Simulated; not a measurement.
# Calculated records

```json
{"subject": "2H-VOSe monolayer in a perpendicular field", "lattice_ang": [[3.0094, 0.0, -0.0], [-1.5047, 2.6062, 0.0], [0.0, 0.0, 20.6946]], "atoms": [["Se", 0.3333, 0.6667, 0.4349], ["V", 0.0, 1.0, 0.5213], ["O", 0.3333, 0.6667, 0.5651]], "method": "plane-wave DFT, PBE-D3(BJ), built-in PAW (set soft_1); PAW set soft_1 (and 1 further level or step)", "program": "unnamed code", "settings_of_one_run": "cutoff 420 eV, 18×18×1 k-mesh, smearing width 0.02585 eV, collinear spin, 1 layers, stack 2H-VOSe monolayer, PAW set soft 1, starting moments -0.03 0.43 0.05 μB", "cost": "4 runs, 2.6 min in all on 2 threads of Arm Neoverse V2, shared host (the runs of this entry)", "notes": "The run is spin-polarised, with a total moment of 0.66 μB a cell (absolute 0.76). The program’s warnings: xc potential rough in thin density. There is no gap over 0.03 eV, with or without the field. For an open d or f shell that can be the fault of a semilocal functional without a Hubbard term. Spin-orbit coupling is left out.", "results": {"gap_without_field": "none", "work_function_upper_face": "5.81 eV", "step_between_the_vacuum_levels": "1.14 eV", "equivalent_conductor_thickness_atoms_held": "4.44 Å"}}
```

```json
{"subject": "1T-SnCl2 monolayer in a perpendicular field", "lattice_ang": [[4.2278, 0.0, -0.0], [-2.1139, 3.6614, 0.0], [0.0, 0.0, 21.0377]], "atoms": [["Cl", 0.6667, 0.3333, 0.4278], ["Sn", 0.0, 0.0, 0.5], ["Cl", 0.3333, 0.6667, 0.5722]], "method": "plane-wave DFT, PBE-D3(BJ), built-in PAW (set soft_1); PAW set soft_1 (and 1 further level or step)", "program": "unnamed code", "settings_of_one_run": "cutoff 420 eV, 18×18×1 k-mesh, smearing width 0.02585 eV, 1 layers, stack 1T-SnCl2 monolayer, PAW set soft 1", "cost": "4 runs, 1.7 min in all on 2 threads of Arm Neoverse V2, shared host (the runs of this entry)", "notes": "The program’s warnings: xc potential rough in thin density. Semilocal functionals give gaps that are too small, and excitons are not included. Spin-orbit coupling is left out, which matters for the bands of elements this heavy.", "results": {"gap_without_field": "2.42 eV", "ionisation_energy_upper_face": "6.75 eV", "electron_affinity_upper_face": "4.34 eV", "equivalent_conductor_thickness_atoms_held": "4.14 Å"}}
```

[Logs are printed without paths, hosts, clocks, repeated set-up lines and the standing remarks that a program may print on its own settings, such as how far it seeks lower states.]

[Hosts, paths, dates, database ids (printed as entryN), source tags and the programs' standing remarks are cut or masked in the printed files.]

[Maps of the electrostatic potential energy from the program leave out the sawtooth potential of an applied field or a dipole correction, so their vacuum need not be flat; planar profiles and work functions include it.]
